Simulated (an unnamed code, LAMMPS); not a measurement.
# How settings change the result for aqueous Li+ and Br-, 4.3 mol of salt per kg of water at 280 K (202 atoms), part 3 of 3

Aim: see how far forces, energy, pressure and gap of aqueous Li+ and Br-, 4.3 mol of salt per kg of water at 280 K (202 atoms) move when the settings change, and what each change costs. A setting counts as converged where the r.m.s. difference of forces stays under 1 % of the r.m.s. force.

unnamed code; Kohn-Sham DFT, PBE+D3(BJ), PAW (set soft_2), plane waves.

The cell: 64 O, 128 H, 5 Li and 5 Br. The network of contacts between molecules at the start is that of the classical potential that made the cell. The density was typed from a rule of thumb and may lie off the real one at this temperature. Sampling is at Γ alone, for a cell whose shortest periodic width is 13 Å.

So far, gap on the k-mesh (eV): step 10 (what the reference run shows) 3.98.

**11. Structure statistics**

Bonds and neighbours are counted at the geometry of the runs.

Density 1.24 g/cm³, 10.50 Å³ an atom.

g(r), total and by pair (bins of 0.2 Å):

```csv
r (Å),total,H-H,H-O,H-Br,H-Li,O-O,O-Br
0.90,2.79,0.00,6.95,0.00,0.00,0.00,0.00
1.10,2.52,0.00,6.25,0.00,0.00,0.00,0.00
1.30,0.00,0.00,0.00,0.00,0.00,0.00,0.00
1.50,0.03,0.00,0.08,0.00,0.00,0.00,0.00
1.70,1.38,2.56,0.87,0.00,0.00,0.00,0.00
1.90,0.64,0.33,0.93,0.00,0.00,0.00,0.00
2.10,0.65,0.74,0.58,1.73,0.00,0.00,0.00
2.30,0.69,1.17,0.22,3.79,0.25,0.00,0.00
2.50,0.65,1.05,0.17,1.90,2.29,0.19,0.00
2.70,0.91,1.07,0.38,0.19,4.21,1.94,0.00
2.90,0.99,0.96,0.87,0.31,0.95,2.16,0.00
3.10,0.99,0.71,1.25,0.26,0.40,1.44,2.43
3.30,1.17,0.73,1.63,0.36,0.61,1.29,3.41
3.50,1.12,0.96,1.37,1.06,0.53,1.01,1.98
3.70,1.10,1.25,1.12,1.93,0.48,0.69,0.18
3.90,1.10,1.16,1.16,1.04,0.53,0.94,0.54
4.10,1.05,1.08,1.02,0.86,0.86,1.19,0.63
4.30,1.00,1.08,0.98,0.65,0.92,0.87,1.01
4.50,1.02,1.10,0.90,0.98,1.17,0.97,1.18
4.70,0.92,0.96,0.90,0.78,1.25,0.86,0.71
4.90,1.02,1.08,0.97,1.21,1.21,0.87,1.32
5.10,1.02,0.97,1.03,1.07,0.97,1.14,1.02
5.30,0.91,0.87,0.92,0.94,0.89,1.04,1.22
5.50,1.03,0.95,1.04,1.09,1.31,1.12,0.69
5.70,1.01,1.05,0.95,1.01,1.06,1.00,1.29
5.90,1.02,0.97,1.10,0.83,1.06,0.86,1.44
6.10,0.97,0.99,1.00,0.96,0.85,0.86,0.85
6.30,1.00,0.98,0.96,1.06,1.06,1.11,1.33
```

Bonds by pair of elements; cutoffs follow the first minimum of g(r), held within bounds set by covalent radii, and pairs that aren't listed don't count as bonded:

```csv
pair A-B,cutoff (Å),bonds,mean length (Å),spread (Å),shortest (Å),B about A,A about B
H-O,1.21,128,1,0,1,1,2
O-Li,2.38,20,2.00,0.088,1.88,0.312,4
```

How many atoms have how many bonded neighbours:

```csv
element,mean,0,1,2,3,4
Br,0,5,0,0,0,0
H,1,0,128,0,0,0
Li,4,0,0,0,0,5
O,2.31,0,0,44,20,0
```

Bond angles (no mean is given where the spread exceeds 20°):

```csv
angle,count,mean (°),spread (°)
H-O-H,64,110,0
H-O-Li,40,122,11.3
O-Li-O,30,109,16.7
```

Hydrogen bonds between water molecules (O–O under 3.5 Å, H–O···O angle under 30°):

```csv
hydrogen bonds to other water,molecules
0,3
1,10
2,9
3,22
4,18
5,2
```

First shells of the ions:

```csv
ion,count,shell,mean number
Li,5,water O within 2.7 A,4.2
Br,5,H within 3.1 A,6.6
```

Bond length by coordination (bonds to H left out):

```csv
element,coordination,atoms,mean bond length (Å)
O,3,20,2.00
```

With the cutoffs above, all H atoms have 1, all Li atoms have 4 and 69 % of O atoms have 2 bonded neighbours. The 64 water molecules hold 2.75 hydrogen bonds each to other water on average, with a mean O–O distance of 2.88 Å. Ion shells in this frame: Li 4.2 (water O within 2.7 Å), Br 6.6 (H within 3.1 Å).

Local excerpt of 13 atoms (numbers count through the whole input) about H69, which bears the longest force; x, y, z are measured from there.

```csv
atom,x,y,z,distance (Å),bonds,Löwdin charge (e),Fx,Fy,Fz (eV/Å)
H69,0.00,0.00,0.00,0.00,1,0.39,-0.23,1.23,0.96
O67,-0.27,0.81,0.53,1.00,3,-0.72,0.52,-0.68,-0.54
H68,0.45,1.03,1.18,1.63,1,0.38,-0.47,-0.76,-0.52
H50,1.39,-0.98,-1.47,2.25,1,0.39,1.10,-0.29,0.24
H168,0.18,-2.50,1.02,2.71,1,0.40,-0.28,0.29,1.09
O49,2.28,-1.16,-1.06,2.77,3,-0.73,-0.87,0.38,-0.35
O166,-0.43,-2.20,1.76,2.84,2,-0.69,0.17,-0.62,-0.60
O157,-0.50,-1.91,-2.13,2.90,2,-0.69,0.15,-0.20,0.13
Li194,-1.67,2.21,0.88,2.91,4,0.76,-0.18,0.20,-0.49
H11,-2.13,-0.84,1.85,2.94,1,0.40,-1.05,0.06,-0.43
H158,-1.12,-2.34,-1.47,2.99,1,0.38,0.21,0.16,-0.61
H51,2.83,-0.32,-1.06,3.03,1,0.36,-0.72,-0.53,-0.05
H134,-1.18,-0.36,-2.80,3.06,1,0.39,-0.37,0.15,-0.66
```

The column of bonds counts only the pairs H-O within 1.21 Å, O-Li within 2.38 Å; other neighbours, such as metal atoms beside each other in a compound, aren't counted, and periodic images can show an atom twice.

**12. Outcome**

```json
{
  "free energy per atom": "-264.0511 eV/atom",
  "pressure": "-2.379 GPa",
  "r.m.s. force component": "0.5077 eV/Å",
  "gap (highest filled to lowest empty level)": "3.98 eV",
  "wall time of the 5 DFT runs": "5.9 min"
}
```

In words: No finished run tests a higher cutoff or a denser k-mesh on its own, so convergence there is open. Of the numerical variants, support functions high (2.4 %) and cutoff 200 eV (108 %) lie over 1 %. Among the changes of functional, dispersion, potentials or spin set against this reference, functional LDA (no dispersion) moves the forces most, by 174 meV/Å r.m.s. (34 %). At 202 atoms the run with support functions high takes roughly 21 times the time of plane waves (whose run also made extra analyses, so the like-for-like ratio is larger), in 18 SCF cycles against 9. In energy the support functions at preset levels lie below plane waves at 420 eV. Their grid holds more waves than that cutoff, so part of the difference is likely the reference's own basis error.

The highest filled and lowest empty levels differ by 3.98 eV (at Γ alone); a semilocal functional tends to put such gaps too low. In a disordered cell it changes from sample to sample and from frame to frame. With the cutoffs above, all H atoms have 1, all Li atoms have 4 and 69 % of O atoms have 2 bonded neighbours. The 64 water molecules hold 2.75 hydrogen bonds each to other water on average, with a mean O–O distance of 2.88 Å.

Caveats: The force components of 0.51 eV/Å r.m.s. come partly from thermal motion and partly from the difference between the classical potential and DFT, above all in bond lengths inside molecules. The pressure of -2.4 GPa is that of one thermal frame, in which the classical model's bond lengths enter as well as the volume, without the kinetic term and with the strain of bonds inside molecules.

Wall times in the study that this comes from, which may hold more runs than are used here (Li5H128Br5O64, 202 atoms), on shared hosts:

| program | run | level | k-mesh | cutoff | hardware | wall time |
| --- | --- | --- | --- | --- | --- | --- |
| unnamed code | SCF and DOS | PBE+D3(BJ) | 1×1×1 | 420 eV | 8 threads of Intel Xeon Platinum 8488C (Sapphire Rapids) | 15 s |
| unnamed code | SCF and DOS | LDA | 1×1×1 | 420 eV | 8 threads of Intel Xeon Platinum 8488C (Sapphire Rapids) | 14 s |
| unnamed code | SCF and DOS | PBE+D3(BJ), high-accuracy support functions | 1×1×1 | 631 eV | 8 threads of Intel Xeon Platinum 8488C (Sapphire Rapids) | 5.1 min |
| unnamed code | SCF and DOS (altered settings) | PBE+D3(BJ) | 1×1×1 | 200 eV | 8 threads of Intel Xeon Platinum 8488C (Sapphire Rapids) | 7.1 s |
| unnamed code | SCF and DOS | PBE | 1×1×1 | 420 eV | 8 threads of Intel Xeon Platinum 8488C (Sapphire Rapids) | 12 s |

[Logs are printed without paths, hosts, clocks, repeated set-up lines and the standing remarks that a program may print on its own settings, such as how far it seeks lower states.]

[Hosts, paths, dates, database ids (printed as entryN), source tags and the programs' standing remarks are cut or masked in the printed files.]
